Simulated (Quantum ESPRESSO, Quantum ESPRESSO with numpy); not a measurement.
# GeCl2 (invented, CdI2 type): polar coupling, polarons and model mobilities, part 2 of 2

Aim: how strongly do carriers in GeCl2 (invented, CdI2 type) couple to the lattice, and what mobility can be expected? The cell was relaxed beforehand at this level; its volume lies 15.0 % over that of the starting entry.

Quantum ESPRESSO 7.5; DFT PBEsol, scalar-relativistic, plane waves, GBRV ultrasoft pseudopotentials.

So far. Step 5 (Linear response at Γ): The three lowest modes stand at up to 24 cm⁻¹ in size, where pure translations would give zero. Step 6 (Modes, infrared intensities and the static constant): The highest mode in this list at Γ, 238.3 cm⁻¹, has its largest share on Cl (51 % of the kinetic energy). The strongest infrared line lies at 53 cm⁻¹ (E_u L_3' I), followed by 238 (A_2u L_2' I).

### Step 7. Zone-centre modes with the field of longitudinal waves

dynmat.in

```
&INPUT
  fildyn = 'g.dyn'
  asr    = 'simple'
  fileig = 'dynmat.eig'
  q(1)   = 1.0
  q(2)   = 0.0
  q(3)   = 0.0
/
```

Command:

```bash
$ dynmat.x -in dynmat.in > dynmat.out
```

Output:

```text
[banner, memory and clock lines left out]
Program DYNMAT v.7.5

     Reading Dynamical Matrix from file g.dyn
     ...Force constants read
     ...epsilon and Z* read

     Polarizability (A^3 units)
     multiply by 0.459970 for Clausius-Mossotti correction
        26.880277   -0.000000    0.000000
         0.000000   26.880277    0.000000
         0.000000    0.000000   13.603569

     IR activities are in (D/A)^2/amu units

# mode   [cm-1]    [THz]      IR
    1     -0.00   -0.0000    0.0000
    2     -0.00   -0.0000    0.0000
    3     -0.00   -0.0000    0.0000
[...]
freq (    7) =       5.925417 [THz] =     197.650630 [cm-1]
 (  0.000000   0.000000    -0.000000   0.000000    -0.000000   0.000000   )
 (  0.000000   0.000000    -0.000000   0.000000    -0.707107   0.000000   )
 ( -0.000000   0.000000    -0.000000   0.000000     0.707107   0.000000   )
     freq (    8) =       7.144179 [THz] =     238.304153 [cm-1]
[...]
freq (    9) =       7.478651 [THz] =     249.460947 [cm-1]
[...]
( -0.581934   0.000000    -0.000000   0.000000     0.000000   0.000000   )
 ( -0.581934   0.000000     0.000000   0.000000    -0.000000   0.000000   )
 **************************************************************************
```

Elapsed: 0.45 s, on 1 thread of Arm Neoverse V1, shared host; peak memory 0.15 GiB.

### Step 8. Zone-centre modes with the field of longitudinal waves

dynmat.in

```
&INPUT
  fildyn = 'g.dyn'
  asr    = 'simple'
  fileig = 'dynmat.eig'
  q(1)   = 0.0
  q(2)   = 0.0
  q(3)   = 1.0
/
```

Command:

```bash
$ dynmat.x -in dynmat.in > dynmat.out
```

Output:

```text
[banner, memory and clock lines left out]
Program DYNMAT v.7.5

     Reading Dynamical Matrix from file g.dyn
     ...Force constants read
     ...epsilon and Z* read

     Polarizability (A^3 units)
     multiply by 0.459970 for Clausius-Mossotti correction
        26.880277   -0.000000    0.000000
         0.000000   26.880277    0.000000
         0.000000    0.000000   13.603569

     IR activities are in (D/A)^2/amu units

# mode   [cm-1]    [THz]      IR
    1     -0.00   -0.0000    0.0000
    2     -0.00   -0.0000    0.0000
    3      0.00    0.0000    0.0000
[...]
freq (    7) =       4.779351 [THz] =     159.422001 [cm-1]
 (  0.000000   0.000000    -0.000000   0.000000     0.000000   0.000000   )
 (  0.544877   0.000000     0.450676   0.000000    -0.000000   0.000000   )
 ( -0.544877   0.000000    -0.450676   0.000000     0.000000   0.000000   )
     freq (    8) =       5.925417 [THz] =     197.650630 [cm-1]
[...]
freq (    9) =       7.765530 [THz] =     259.030188 [cm-1]
[...]
(  0.000000   0.000000     0.000000   0.000000     0.581934   0.000000   )
 ( -0.000000   0.000000    -0.000000   0.000000     0.581934   0.000000   )
 **************************************************************************
```

It took 0.45 s on 1 thread; peak memory 0.15 GiB.

### Step 9. Polaron and mobility models

The masses and dielectric data now enter closed formulas: Feynman's polaron for polar coupling.

This step: DFT PBEsol, scalar-relativistic, plane waves, GBRV ultrasoft pseudopotentials (Quantum ESPRESSO with numpy post-processing).

Numbers from this step:

```
electron hydrogenic level : 1.09 meV, effective-mass donor or acceptor, conductivity mass and static constant
electron bohr radius      : 84.7 Å
hole hydrogenic level     : 2.99 meV, effective-mass donor or acceptor, conductivity mass and static constant
hole bohr radius          : 30.9 Å
Wannier exciton binding   : 237, 0.8 meV, with eps_inf and with eps_static
```

Isotropic Froehlich model, one effective LO mode; binding, v, w, mass and radius near 0 K, while the mobility takes v and w at 300 K. Polarons, by row:

| carrier | Froehlich alpha | alpha hw (meV) | Feynman binding energy (meV) | v | w | model mass v²/w² (band masses) | radius (Å) | Hellwarth mobility at 300 K (cm²/Vs) |
| --- | --- | --- | --- | --- | --- | --- | --- | --- |
| electron | 3.56 | 112 | 119 | 3.51 | 2.4 | 2.15 | 16.9 | 9.97 |
| hole | 5.01 | 158 | 173 | 4.04 | 2.08 | 3.78 | 9.54 | 1.73 |

Polar modes alone. The electron mobility, Hellwarth polaron by temperature:

| temperature (K) | electron mobility, Hellwarth polaron (cm²/Vs) |
| --- | --- |
| 100 | 58.3 |
| 150 | 22.7 |
| 200 | 14.7 |
| 300 | 9.97 |
| 400 | 8.33 |
| 500 | 7.48 |
| 700 | 6.54 |

Polar modes alone. The hole mobility, Hellwarth polaron by temperature:

| temperature (K) | hole mobility, Hellwarth polaron (cm²/Vs) |
| --- | --- |
| 100 | 10.1 |
| 150 | 3.81 |
| 200 | 2.46 |
| 300 | 1.73 |
| 400 | 1.51 |
| 500 | 1.41 |
| 700 | 1.31 |

Formulas: α = (e²/4πε₀ħ)(1/ε∞ − 1/ε₀)√(m/2ħω) with the density-of-states mass of one valley; Feynman's variational v and w at temperature (Ōsaka), with Hellwarth's mobility on the conductivity mass; acoustic rate ∝ D² kT g(E)/C; Brooks–Herring impurities; elastic rates added at each energy, and the polar term solved with its in-scattering on Rode's ladder of energies E ± ħω; hydrogenic level 13.6 eV · m/ε₀² on the conductivity mass.

The models took:

| Quantity | Value |
| --- | --- |
| masses from | DFT PBEsol, scalar-relativistic, plane waves, GBRV ultrasoft pseudopotentials  |
| coupling from | DFT PBEsol, scalar-relativistic, plane waves, GBRV ultrasoft pseudopotentials  |
| ε∞ | 4.522  |
| ε static | 77.79  |
| LO energy | 31.52 meV, effective (Hellwarth-Biaggio B) |
| longitudinal modulus | 29.2 GPa |
| potential reference | deepest semicore band  |
| electron DOS mass | 0.678 m_e, one valley and band |
| electron conductivity mass | 0.486 m_e |
| electron valleys or bands | 1  |
| hole DOS mass | 1.34 m_e, one valley and band |
| hole conductivity mass | 1.33 m_e |
| hole valleys or bands | 2  |

### Step 10. Results

| Quantity | Value |
| --- | --- |
| electron polaron | α = 3.56, binding 119 meV, Hellwarth mobility (polar modes) 9.97 cm²/Vs at 300 K |
| hole polaron | α = 5.01, binding 173 meV, Hellwarth mobility (polar modes) 1.73 cm²/Vs at 300 K |
| electron hydrogenic level | 1.09 meV, effective-mass donor or acceptor, conductivity mass and static constant |
| electron bohr radius | 84.7 Å |
| hole hydrogenic level | 2.99 meV, effective-mass donor or acceptor, conductivity mass and static constant |
| hole bohr radius | 30.9 Å |
| Wannier exciton binding | 237, 0.8 meV, with eps_inf and with eps_static |

Both carriers couple with intermediate strength, and form large polarons of raised mass. No relaxation-time mobility is given for the electron: its polar coupling is too strong for a scattering picture. No relaxation-time mobility is given for the hole: its polar coupling is too strong for a scattering picture. The continuum model cannot tell whether a carrier traps itself on a few atoms, as holes do in many halides and oxides. The pressure coefficient in the table follows from the strain along each axis, since pressure strains this cell unevenly. The masses differ strongly by direction, which one averaged mobility hides. These are closed-form models on parabolic, isotropic bands, good for trends. They leave out intervalley, optical deformation and piezoelectric scattering, so where polar coupling is weak the mobilities can be several times too high, for holes up to ten times. Semilocal functionals usually give gaps that are too small, and light masses that are too light along with them. Spin–orbit coupling is left out, which can shift and split bands of the heavier elements. The structure was built on a prototype and is not known to exist; its stability against other structures was not tested. Below cubic symmetry pressure strains the axes unequally, so the pressure coefficient is built from the potentials along the axes and differs from −a/B.

[Launcher and loader lines and one remark on files are left out of these logs.]

[Logs are printed without paths, hosts, clocks, repeated set-up lines and the standing remarks that a program may print on its own settings, such as how far it seeks lower states.]

[Hosts, paths, dates, database ids (printed as entryN), source tags and the programs' standing remarks are cut or masked in the printed files.]
